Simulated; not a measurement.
Entries from a set of simulations; values are calculated unless marked as measured.

### A hypothetical structure for V2CdGa2

The structure is tetragonal, space group I4/mmm (No. 139). The conventional cell has a = 3.835 Å, b = 3.835 Å, c = 11.840 Å, α = 90.00°, β = 90.00°, γ = 90.00°. Cd has 8 Ga at 2.97 Å nearest. Nearest to Ga lie 1 Ga at 2.43 Å and 4 V at 2.59 Å and 4 Cd at 2.97 Å. V has 4 Ga at 2.59 Å and 4 V at 2.71 Å nearest. Farther neighbours are not listed.

```xyz
5
Lattice="-1.9175 1.9175 5.9201 1.9175 -1.9175 5.9201 1.9175 1.9175 -5.9201" Properties=species:S:1:pos:R:3 pbc="T T T"
Cd    0.0000    0.0000    0.0000
Ga    0.0000    0.0000    7.1344
Ga    0.0000    0.0000    4.7059
V     1.9175    0.0000    2.9601
V     0.0000    1.9175    2.9601
```

```
method               : DFT, PBE, plane-wave PAW, files of the set soft_1, scalar-relativistic, ferromagnetic start, cell and ions relaxed at zero pressure; PAW set soft_1
program              : unnamed code
settings             : cutoff 420 eV, 10×10×10 k-mesh, Fermi-Dirac occupations, smearing width 0.05 eV, collinear spin, PAW set soft 1, starting moments 0 0 0 2 2 μB
cost                 : 1 run, 1.9 min in all on 4 threads of Intel Xeon Platinum 8488C (Sapphire Rapids), shared host (the runs of this entry)
notes                : In doubt: warnings of the run leave room for a lower electronic state, so energies may not be the lowest and differences between runs may mislead. The run is spin-polarised, with a total moment of -1.63 μB a cell (absolute 1.70). The program’s warnings: other magnetic order and seeded moment not kept. The program estimates, without running it, that another magnetic order lies lower than the one relaxed here.
space group, relaxed : I4/mmm
conventional cell    : a = 3.835, b = 3.835, c = 11.840 Å; α = 90.0°, β = 90.0°, γ = 90.0°
volume per atom      : 17.41 Å³ (guess 15.28)
total moment         : 1.63 μB in the cell of 5 atoms
```

V2CdGa2 relaxes to I4/mmm with a = 3.835, b = 3.835 and c = 11.840 Å. The guessed volume was 12 % too small.

[Logs are printed without paths, hosts, clocks, repeated set-up lines and the standing remarks that a program may print on its own settings, such as how far it seeks lower states.]

[Hosts, paths, dates, database ids (printed as entryN), source tags and the programs' standing remarks are cut or masked in the printed files.]
